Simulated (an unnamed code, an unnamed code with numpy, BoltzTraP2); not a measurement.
# SnCl2 (invented, CdI2 type): band edges, effective masses and transport, part 3 of 3

Wanted: the gap, valleys, effective masses and constant-relaxation-time transport of SnCl2 (invented, CdI2 type).

unnamed code; DFT PBEsol, scalar-relativistic, plane waves, PAW.

So far, gap on the ground-state mesh (eV): step 2 (a first look on a coarse mesh) 2.25; step 3 (relaxation, k-mesh 9×9×4) 2.04; step 5 (tighter thresholds) 2.04; step 6 (band mesh and path) 2.04; step 7 (effective masses) 2.04.

## Step 8: Transport from the interpolated bands

The bands are interpolated by star functions and summed on a fine mesh. With rigid bands and one relaxation time τ, the Seebeck coefficient is free of τ and the conductivities scale with it.

This step: DFT PBEsol, scalar-relativistic, plane waves, PAW (unnamed code with numpy post-processing).

Numbers from this step:

| Property | Result |
| --- | --- |
| hole density-of-states mass at 300 K | 2.23 m_e, all valleys |
| electron density-of-states mass at 300 K | 0.716 m_e, all valleys; rough where light |
| gap used | 2.039 eV |

Rigid bands, constant relaxation time; rows that the mesh does not resolve are left out; y agrees with x. Transport, by row, the first 40 of 48 rows:

| T (K) | doping (cm^-3, + holes) | mu - E_VBM (eV) | S x (uV/K) | S z (uV/K) | sigma/tau x (1/(Ω m s)) | sigma/tau z (1/(Ω m s)) | kappa_e/tau x (W/(m K s)) | kappa_e/tau z (W/(m K s)) | S² sigma/tau x (W/(m K² s)) | S² sigma/tau z (W/(m K² s)) | R_H, B along z (cm³/C) | Lorenz number (1e-8 V²/K²) | conductivity mass (m_e) | minority/majority carriers | mean S with tau ~ 1/DOS (uV/K) |
| --- | --- | --- | --- | --- | --- | --- | --- | --- | --- | --- | --- | --- | --- | --- | --- |
| 300 | -1.00e21 | 2.442 | -19.6 | -7.6 | 5.13e19 | 1.82e18 | 3.64e14 | 1.36e13 | 1.98e10 | 1.05e8 | -0.00613 | 2.37 | 0.81 | 7.80e-43 | -11.6 |
| 300 | -3.00e20 | 2.23 | -61.2 | -17.5 | 1.82e19 | 1.53e18 | 1.23e14 | 9.58e12 | 6.82e10 | 4.66e8 | -0.0207 | 2.25 | 0.67 | 9.70e-39 | -36.2 |
| 300 | -1.00e20 | 2.135 | -105.5 | -75.8 | 6.39e18 | 8.66e17 | 4.31e13 | 4.68e12 | 7.12e10 | 4.97e9 | -0.0624 | 2.22 | 0.619 | 1.10e-36 | -59 |
| 300 | -3.00e19 | 2.073 | -178.4 | -157.3 | 1.98e18 | 3.12e17 | 1.24e13 | 1.56e12 | 6.31e10 | 7.73e9 | -0.208 | 2.05 | 0.593 | 4.20e-35 | -126.4 |
| 300 | -1.00e19 | 2.034 | -262.1 | -243.3 | 6.69e17 | 1.10e17 | 4.00e12 | 5.28e11 | 4.60e10 | 6.51e9 | -0.624 | 1.97 | 0.584 | 5.70e-34 | -206.8 |
| 300 | -3.00e18 | 1.999 | -361.7 | -343.7 | 2.02e17 | 3.36e16 | 1.19e12 | 1.59e11 | 2.64e10 | 3.97e9 | -2.08 | 1.93 | 0.581 | 7.40e-33 | -304.8 |
| 300 | -1.00e18 | 1.969 | -455.2 | -437.4 | 6.73e16 | 1.13e16 | 3.94e11 | 5.29e10 | 1.39e10 | 2.15e9 | -6.24 | 1.92 | 0.58 | 7.00e-32 | -397.7 |
| 300 | -1.00e17 | 1.909 | -653.1 | -635.4 | 6.73e15 | 1.13e15 | 3.93e10 | 5.29e9 | 2.87e9 | 4.56e8 | -62.4 | 1.92 | 0.579 | 7.10e-30 | -595.3 |
| 300 | 1.00e17 | 0.174 | 798.1 | 782 | 2.39e15 | 1.10e15 | 1.39e10 | 5.08e9 | 1.52e9 | 6.70e8 | 57.3 | 1.87 | 1.44 | 7.10e-30 | 732.7 |
| 300 | 1.00e18 | 0.1144 | 599.8 | 583.7 | 2.39e16 | 1.09e16 | 1.39e11 | 5.08e10 | 8.59e9 | 3.73e9 | 5.73 | 1.87 | 1.44 | 7.10e-32 | 534.4 |
| 300 | 3.00e18 | 0.0858 | 505.4 | 489.2 | 7.16e16 | 3.28e16 | 4.18e11 | 1.52e11 | 1.83e10 | 7.85e9 | 1.91 | 1.87 | 1.44 | 7.80e-33 | 440 |
| 300 | 1.00e19 | 0.0539 | 402.5 | 386.2 | 2.38e17 | 1.09e17 | 1.40e12 | 5.07e11 | 3.86e10 | 1.62e10 | 0.572 | 1.88 | 1.44 | 6.80e-34 | 337.3 |
| 300 | 3.00e19 | 0.0236 | 310.3 | 293.6 | 7.10e17 | 3.22e17 | 4.21e12 | 1.52e12 | 6.84e10 | 2.78e10 | 0.19 | 1.9 | 1.46 | 7.10e-35 | 245.5 |
| 300 | 1.00e20 | -0.014 | 214.8 | 196.4 | 2.32e18 | 1.03e18 | 1.42e13 | 4.97e12 | 1.07e11 | 3.96e10 | 0.0559 | 1.96 | 1.49 | 4.90e-36 | 150.8 |
| 300 | 3.00e20 | -0.0587 | 140.6 | 117.2 | 6.57e18 | 2.73e18 | 4.30e13 | 1.39e13 | 1.30e11 | 3.75e10 | 0.0178 | 2.1 | 1.6 | 2.90e-37 | 76.1 |
| 300 | 1.00e21 | -0.1295 | 87.5 | 46.1 | 1.87e19 | 6.16e18 | 1.35e14 | 3.37e13 | 1.43e11 | 1.31e10 | 0.00449 | 2.31 | 1.94 | 5.70e-39 | 13 |
| 600 | -1.00e21 | 2.438 | -39.7 | -20 | 5.01e19 | 1.86e18 | 6.57e14 | 2.99e13 | 7.91e10 | 7.42e8 | -0.00613 | 2.19 | 0.828 | 1.00e-21 | -23.6 |
| 600 | -3.00e20 | 2.217 | -106.4 | -49.3 | 1.77e19 | 1.34e18 | 2.09e14 | 1.35e13 | 2.00e11 | 3.24e9 | -0.0207 | 1.96 | 0.691 | 2.50e-19 | -72.1 |
| 600 | -1.00e20 | 2.108 | -178.3 | -126.3 | 6.18e18 | 6.73e17 | 7.23e13 | 5.38e12 | 1.96e11 | 1.07e10 | -0.0624 | 1.92 | 0.649 | 6.10e-18 | -123.2 |
| 600 | -3.00e19 | 2.025 | -269.6 | -223 | 1.89e18 | 2.36e17 | 2.18e13 | 1.73e12 | 1.38e11 | 1.17e10 | -0.208 | 1.88 | 0.631 | 1.00e-16 | -207.9 |
| 600 | -1.00e19 | 1.961 | -360.2 | -315.4 | 6.35e17 | 8.22e16 | 7.27e12 | 5.87e11 | 8.24e10 | 8.18e9 | -0.625 | 1.86 | 0.625 | 1.10e-15 | -296.5 |
| 600 | -3.00e18 | 1.897 | -462.4 | -418.3 | 1.91e17 | 2.51e16 | 2.18e12 | 1.77e11 | 4.09e10 | 4.38e9 | -2.08 | 1.86 | 0.623 | 1.20e-14 | -398.1 |
| 600 | -1.00e18 | 1.839 | -556.7 | -512.7 | 6.38e16 | 8.39e15 | 7.26e11 | 5.92e10 | 1.98e10 | 2.21e9 | -6.25 | 1.85 | 0.622 | 1.10e-13 | -492.1 |
| 600 | -1.00e17 | 1.72 | -754.9 | -711 | 6.38e15 | 8.41e14 | 7.26e10 | 5.93e9 | 3.63e9 | 4.25e8 | -62.5 | 1.85 | 0.622 | 1.10e-11 | -690.3 |
| 600 | 1.00e17 | 0.4164 | 918.4 | 876.6 | 1.89e15 | 6.85e14 | 2.16e10 | 5.72e9 | 1.60e9 | 5.27e8 | 51.3 | 1.82 | 1.89 | 1.10e-11 | 827.4 |
| 600 | 1.00e18 | 0.2973 | 720 | 678.2 | 1.89e16 | 6.85e15 | 2.16e11 | 5.71e10 | 9.81e9 | 3.15e9 | 5.13 | 1.82 | 1.89 | 1.10e-13 | 629 |
| 600 | 3.00e18 | 0.2404 | 625.4 | 583.6 | 5.68e16 | 2.05e16 | 6.48e11 | 1.71e11 | 2.22e10 | 6.99e9 | 1.71 | 1.83 | 1.89 | 1.20e-14 | 534.4 |
| 600 | 1.00e19 | 0.1778 | 522 | 480.2 | 1.89e17 | 6.82e16 | 2.16e12 | 5.71e11 | 5.15e10 | 1.57e10 | 0.512 | 1.83 | 1.9 | 1.10e-15 | 430.9 |
| 600 | 3.00e19 | 0.1202 | 428.3 | 386.2 | 5.64e17 | 2.02e17 | 6.45e12 | 1.71e12 | 1.04e11 | 3.02e10 | 0.17 | 1.83 | 1.91 | 1.20e-16 | 337.1 |
| 600 | 1.00e20 | 0.055 | 328 | 285 | 1.85e18 | 6.52e17 | 2.12e13 | 5.62e12 | 1.99e11 | 5.30e10 | 0.0502 | 1.84 | 1.94 | 1.00e-17 | 236 |
| 600 | 3.00e20 | -0.0095 | 242.1 | 197.3 | 5.34e18 | 1.78e18 | 6.14e13 | 1.63e13 | 3.13e11 | 6.93e10 | 0.016 | 1.86 | 2.04 | 9.90e-19 | 148.5 |
| 600 | 1.00e21 | -0.0929 | 161.9 | 115.4 | 1.59e19 | 4.46e18 | 1.79e14 | 4.93e13 | 4.16e11 | 5.94e10 | 0.0041 | 1.87 | 2.34 | 5.90e-20 | 65.5 |
| 900 | -1.00e21 | 2.43 | -59.7 | -49.8 | 4.83e19 | 1.92e18 | 8.81e14 | 5.59e13 | 1.72e11 | 4.78e9 | -0.00612 | 2.05 | 0.859 | 1.90e-14 | -34.2 |
| 900 | -3.00e20 | 2.196 | -139.4 | -82.2 | 1.70e19 | 1.15e18 | 2.70e14 | 1.72e13 | 3.30e11 | 7.77e9 | -0.0208 | 1.76 | 0.723 | 1.30e-12 | -102 |
| 900 | -1.00e20 | 2.067 | -222.5 | -164 | 5.91e18 | 5.27e17 | 9.17e13 | 5.99e12 | 2.93e11 | 1.42e10 | -0.0625 | 1.7 | 0.685 | 2.00e-11 | -171 |
| 900 | -3.00e19 | 1.957 | -320.6 | -263.6 | 1.80e18 | 1.79e17 | 2.78e13 | 1.84e12 | 1.85e11 | 1.24e10 | -0.209 | 1.68 | 0.67 | 2.80e-10 | -263.3 |
| 900 | -1.00e19 | 1.867 | -413.5 | -357.1 | 6.04e17 | 6.18e16 | 9.28e12 | 6.17e11 | 1.03e11 | 7.88e9 | -0.626 | 1.68 | 0.666 | 2.70e-9 | -354.5 |
| 900 | -3.00e18 | 1.772 | -516.5 | -460.5 | 1.82e17 | 1.88e16 | 2.79e12 | 1.86e11 | 4.84e10 | 3.98e9 | -2.09 | 1.67 | 0.664 | 3.00e-8 | -457 |
| 900 | -1.00e18 | 1.686 | -611 | -555 | 6.06e16 | 6.28e15 | 9.29e11 | 6.19e10 | 2.26e10 | 1.93e9 | -6.26 | 1.67 | 0.664 | 2.80e-7 | -551.3 |
| 900 | -1.00e17 | 1.507 | -809.3 | -753.3 | 6.06e15 | 6.29e14 | 9.31e10 | 6.26e9 | 3.97e9 | 3.57e8 | -62.6 | 1.68 | 0.663 | 2.80e-5 | -749.6 |

Mean of the diagonal. Table of Seebeck coefficient by p-type doping:

| p-type doping (cm^-3) | 300 K (μV/K) | 600 K (μV/K) | 900 K (μV/K) |
| --- | --- | --- | --- |
| 1.0e17 | 793 | 904 | 971 |
| 1.0e18 | 594 | 706 | 773 |
| 3.0e18 | 500 | 612 | 678 |
| 1.0e19 | 397 | 508 | 574 |
| 3.0e19 | 305 | 414 | 480 |
| 1.0e20 | 209 | 314 | 378 |
| 3.0e20 | 133 | 227 | 287 |
| 1.0e21 | 73.7 | 146 | 194 |

The density of states has structure finer than the step of the table below, so its rows give means over 0.2 eV, whole bins alone (the curve runs from -1.5 to 3.52 eV). Peaks (eV: height): -0.28: 5.61, 3.18: 2.85.

Table of density of states by energy, zero at the valence-band maximum; means over each step:

| energy (eV) | density of states (states/eV/cell) |
| --- | --- |
| -1.4 | 0 |
| -1.2 | 0.0210 |
| -1.0 | 0.0899 |
| -0.8 | 0.224 |
| -0.6 | 1.23 |
| -0.4 | 4.97 |
| -0.2 | 3.21 |
| 0.0 | 0.247 |
| 0.2 | 0 |
| 0.4 | 0 |
| 0.6 | 0 |
| 0.8 | 0 |
| 1.0 | 0 |
| 1.2 | 0 |
| 1.4 | 0 |
| 1.6 | 0 |
| 1.8 | 0 |
| 2.0 | 0.0197 |
| 2.2 | 0.221 |
| 2.4 | 0.335 |
| 2.6 | 0.428 |
| 2.8 | 0.765 |
| 3.0 | 1.66 |
| 3.2 | 2.39 |
| 3.4 | 1.48 |

Settings: bands on 18×18×10 points, 1868 star functions (5 a point), sums on 96×96×55; no shift of the gap.

The thermal density-of-states mass of electrons, 0.72 mₑ, agrees with 0.69 mₑ from the curvature and the valley count.

## Step 9: BoltzTraP2

BoltzTraP2 reads the same dense bands, as an independent check.

This step: DFT PBEsol, scalar-relativistic, plane waves, PAW; rigid bands, constant relaxation time (BoltzTraP2 26.3.1).

Started as:

```console
> btp2 -vv -n 2 interpolate -m 5 -e -0.11 -E 0.11 boltztrap.boltztrap
> btp2 -vv -n 2 integrate interpolation.bt2 300:1000:300
```

Numbers of over 12 decimals in the logs are rounded to 6 here.

The log of the run:

```text
[... loader messages cut ...]
INFO    │ successfully loaded a VASP calculation
INFO    │ Fermi energy: 0.145034
INFO    │ Number of independent second-order linear response tensors: 2
INFO    │ Nvalence (before BANDANA) = 28.0
INFO    │ BANDANA output
INFO    │ 11 0.017376 0.037374 True
INFO    │ 12 0.023440 0.045296 True
INFO    │ 13 0.061663 0.107568 True
INFO    │ 14 0.182499 0.271436 True
INFO    │ 15 0.235298 0.282085 True
INFO    │ 16 0.249500 0.289306 True
INFO    │ Nvalence (after BANDANA chops off low and high lying bands) = 6.0
INFO    │ there are 330 irreducible k points in the input
INFO    │ 1650 irreducible k points have been requested
INFO    │ 12 unique rotations
INFO    │ 19800 total k points in the sphere
INFO    │ 1766 irreducible k points have been generated
INFO    │ the interpolation took 0.278 s
INFO    │ about to save the results to <dir>
INFO    │ saving the results took 0.0627 s
INFO    │ successfully loaded a BT2 calculation
INFO    │ Fermi energy: 0.145034
INFO    │ sucessfully loaded interpolation.bt2
INFO    │ rebuilding the bands took 0.296 s
INFO    │ computing the DOS took 0.138 s
INFO    │ smoothing the DOS took 0.000537 s
INFO    │ Temperatures: [300. 600. 900.]
INFO    │ Fermi level from DFT: 0.145034
INFO    │ Refined Fermi level: 0.145159
INFO    │ Intrinsic chemical potential for each T: [0.14515925 0.14515925 0.14515925]
INFO    │ Chemical potentials: [0.04357662 0.04405131 0.04452599 0.04500068 0.04547536 0.04595005
INFO    │  ...
INFO    │ computing the FD moments took 0.108 s
INFO    │ trace output file: interpolation.trace
INFO    │ conductivity/seebeck output file: interpolation.condtens
INFO    │ Hall coefficient output file: interpolation.halltens
INFO    │ JSON output file: interpolation.btj
```

It took 4 s on 2 threads of Intel Xeon Platinum 8488C (Sapphire Rapids), shared host; peak memory 0.63 GiB; 4.3 s of CPU time.

Resolved: 1.6 or more steps of the interpolation mesh to the thermal or Fermi wavevector, and some 400 points in the thermal shell; interpolated between the rows of .condtens and .halltens to the stated doping; y agrees with x. Transport, by row:

| T (K) | doping (cm^-3, + holes) | mu - E_VBM (eV) | S x (uV/K) | S z (uV/K) | sigma/tau x (1/(Ω m s)) | sigma/tau z (1/(Ω m s)) | kappa_e/tau x (W/(m K s)) | kappa_e/tau z (W/(m K s)) | R_H xyz, B along z (cm³/C) | resolved by the mesh |
| --- | --- | --- | --- | --- | --- | --- | --- | --- | --- | --- |
| 300 | -1.00e21 | 2.442 | -17.5 | -9 | 5.18e19 | 1.85e18 | 3.61e14 | 1.34e13 | -0.00608 | yes |
| 300 | -3.00e20 | 2.229 | -58.7 | -16.7 | 1.82e19 | 1.54e18 | 1.22e14 | 9.51e12 | -0.0207 | no |
| 300 | -1.00e20 | 2.136 | -106.1 | -76.8 | 6.53e18 | 8.72e17 | 4.24e13 | 4.66e12 | -0.0609 | no |
| 300 | -3.00e19 | 2.073 | -179.9 | -161.2 | 1.97e18 | 3.04e17 | 1.26e13 | 1.56e12 | -0.21 | no |
| 300 | -1.00e19 | 2.033 | -260.9 | -243 | 6.59e17 | 1.06e17 | 4.16e12 | 5.55e11 | -0.634 | no |
| 300 | -1.00e18 | 1.968 | -451.9 | -433.1 | 6.67e16 | 1.10e16 | 4.10e11 | 5.69e10 | -6.31 | no |
| 300 | 1.00e18 | 0.115 | 598 | 588.7 | 2.36e16 | 1.06e16 | 1.43e11 | 4.91e10 | 5.81 | yes |
| 300 | 1.00e19 | 0.0545 | 401 | 391.1 | 2.36e17 | 1.06e17 | 1.43e12 | 4.91e11 | 0.579 | yes |
| 300 | 3.00e19 | 0.024 | 309.5 | 298.1 | 7.03e17 | 3.15e17 | 4.29e12 | 1.47e12 | 0.192 | yes |
| 300 | 1.00e20 | -0.014 | 215.4 | 199.7 | 2.30e18 | 1.02e18 | 1.43e13 | 4.81e12 | 0.0562 | yes |
| 300 | 3.00e20 | -0.0588 | 141.6 | 117 | 6.57e18 | 2.77e18 | 4.27e13 | 1.35e13 | 0.0177 | yes |
| 300 | 1.00e21 | -0.1293 | 86.9 | 44.4 | 1.87e19 | 6.11e18 | 1.34e14 | 3.40e13 | 0.00449 | yes |
| 600 | -1.00e21 | 2.438 | -39.7 | -20.3 | 5.02e19 | 1.86e18 | 6.55e14 | 2.98e13 | -0.00612 | yes |
| 600 | -3.00e20 | 2.217 | -105.8 | -48.9 | 1.76e19 | 1.34e18 | 2.10e14 | 1.35e13 | -0.0208 | yes |
| 600 | -1.00e20 | 2.108 | -177.8 | -127.1 | 6.21e18 | 6.73e17 | 7.21e13 | 5.31e12 | -0.0621 | no |
| 600 | -3.00e19 | 2.025 | -269.7 | -224.4 | 1.90e18 | 2.34e17 | 2.18e13 | 1.72e12 | -0.208 | yes |
| 600 | -1.00e19 | 1.961 | -360.2 | -316.5 | 6.36e17 | 8.14e16 | 7.28e12 | 5.88e11 | -0.624 | yes |
| 600 | -1.00e18 | 1.839 | -556.5 | -513.6 | 6.38e16 | 8.30e15 | 7.28e11 | 5.95e10 | -6.25 | yes |
| 600 | 1.00e18 | 0.2975 | 719.9 | 678.8 | 1.89e16 | 6.84e15 | 2.16e11 | 5.62e10 | 5.13 | yes |
| 600 | 1.00e19 | 0.178 | 521.9 | 480.7 | 1.89e17 | 6.81e16 | 2.16e12 | 5.62e11 | 0.512 | yes |
| 600 | 3.00e19 | 0.1203 | 428.3 | 386.6 | 5.63e17 | 2.02e17 | 6.45e12 | 1.68e12 | 0.17 | yes |
| 600 | 1.00e20 | 0.0551 | 327.9 | 285.2 | 1.85e18 | 6.53e17 | 2.12e13 | 5.55e12 | 0.0501 | yes |
| 600 | 3.00e20 | -0.0094 | 242.1 | 196.8 | 5.34e18 | 1.78e18 | 6.13e13 | 1.62e13 | 0.016 | yes |
| 600 | 1.00e21 | -0.0929 | 161.7 | 114.7 | 1.59e19 | 4.46e18 | 1.79e14 | 4.95e13 | 0.0041 | yes |
| 900 | -1.00e21 | 2.43 | -59.8 | -49.9 | 4.83e19 | 1.92e18 | 8.79e14 | 5.59e13 | -0.00611 | yes |
| 900 | -3.00e20 | 2.196 | -139.2 | -82.1 | 1.70e19 | 1.15e18 | 2.71e14 | 1.72e13 | -0.0208 | yes |
| 900 | -1.00e20 | 2.067 | -222.2 | -164.4 | 5.92e18 | 5.27e17 | 9.18e13 | 5.94e12 | -0.0625 | yes |
| 900 | -3.00e19 | 1.957 | -320.4 | -264.3 | 1.81e18 | 1.78e17 | 2.78e13 | 1.82e12 | -0.208 | yes |
| 900 | -1.00e19 | 1.867 | -413.2 | -357.8 | 6.05e17 | 6.15e16 | 9.28e12 | 6.13e11 | -0.625 | yes |
| 900 | -1.00e18 | 1.686 | -610.8 | -555.7 | 6.06e16 | 6.25e15 | 9.27e11 | 6.13e10 | -6.25 | yes |
| 900 | 1.00e18 | 0.5144 | 784.5 | 748.3 | 1.47e16 | 4.40e15 | 1.82e11 | 5.61e10 | 4.46 | yes |
| 900 | 1.00e19 | 0.3356 | 586.2 | 550.1 | 1.47e17 | 4.39e16 | 1.81e12 | 5.61e11 | 0.445 | yes |
| 900 | 3.00e19 | 0.2499 | 491.9 | 455.9 | 4.41e17 | 1.31e17 | 5.42e12 | 1.68e12 | 0.148 | yes |
| 900 | 1.00e20 | 0.1549 | 389.4 | 353.7 | 1.46e18 | 4.28e17 | 1.78e13 | 5.55e12 | 0.0437 | yes |
| 900 | 3.00e20 | 0.0653 | 298.1 | 263.5 | 4.25e18 | 1.21e18 | 5.15e13 | 1.63e13 | 0.014 | yes |
| 900 | 1.00e21 | -0.0419 | 203.7 | 174.4 | 1.31e19 | 3.40e18 | 1.52e14 | 4.99e13 | 0.00362 | yes |

Where its mesh resolves the carriers it lies within 2 µV/K of the own sums, in the mean over directions.

## Step 10: What came out

```json
{
  "gap": "2.039 eV, indirect",
  "valence-band maximum": "H",
  "conduction-band minimum": "A",
  "electron masses (mₑ)": "0.398, 0.398, 2.03",
  "hole masses (mₑ)": "1.02, 1.02, 1.96",
  "hole valleys": "2",
  "Seebeck coefficient at 300 K, n-type 1e19 cm⁻³ (x, y, z)": "-262, -262, -243 µV/K",
  "Seebeck coefficient at 300 K, p-type 1e19 cm⁻³ (x, y, z)": "402, 402, 386 µV/K"
}
```

What this shows: SnCl2 (invented, CdI2 type) has an indirect gap of 2.04 eV at this level, from H to A, with conductivity masses of 0.54 mₑ (from the curvature) for electrons and 1.2 mₑ for holes. The conduction valley is strongly anisotropic: its heaviest mass is 5.1 times its lightest. At 1e20 cm⁻³ and 300 K the power factor over τ is larger for holes, by a factor of 1.7; equal relaxation times are assumed, which favours heavy bands. BoltzTraP2 and the finer own interpolation differ by 0 µV/K in the median over 30 shared points, 2 at most. Between 1e17 and 1e18 cm⁻³ the Seebeck coefficient of holes falls by 198 µV/K, the (k/e) ln 10 = 198 µV/K a decade of a non-degenerate gas. Semilocal functionals usually give gaps that are too small, and light masses that are too light along with them. Spin–orbit coupling is left out, which can shift and split bands of the heavier elements. The structure was built on a prototype and is not known to exist; its stability against other structures was not tested. If the crystal is layered, the relaxed spacing and all that follows from it lack the dispersion forces that bind the layers.

[Launcher and loader lines and one remark on files are left out of these logs.]

[Logs are printed without paths, hosts, clocks, repeated set-up lines and the standing remarks that a program may print on its own settings, such as how far it seeks lower states.]

[Hosts, paths, dates, database ids (printed as entryN), source tags and the programs' standing remarks are cut or masked in the printed files.]
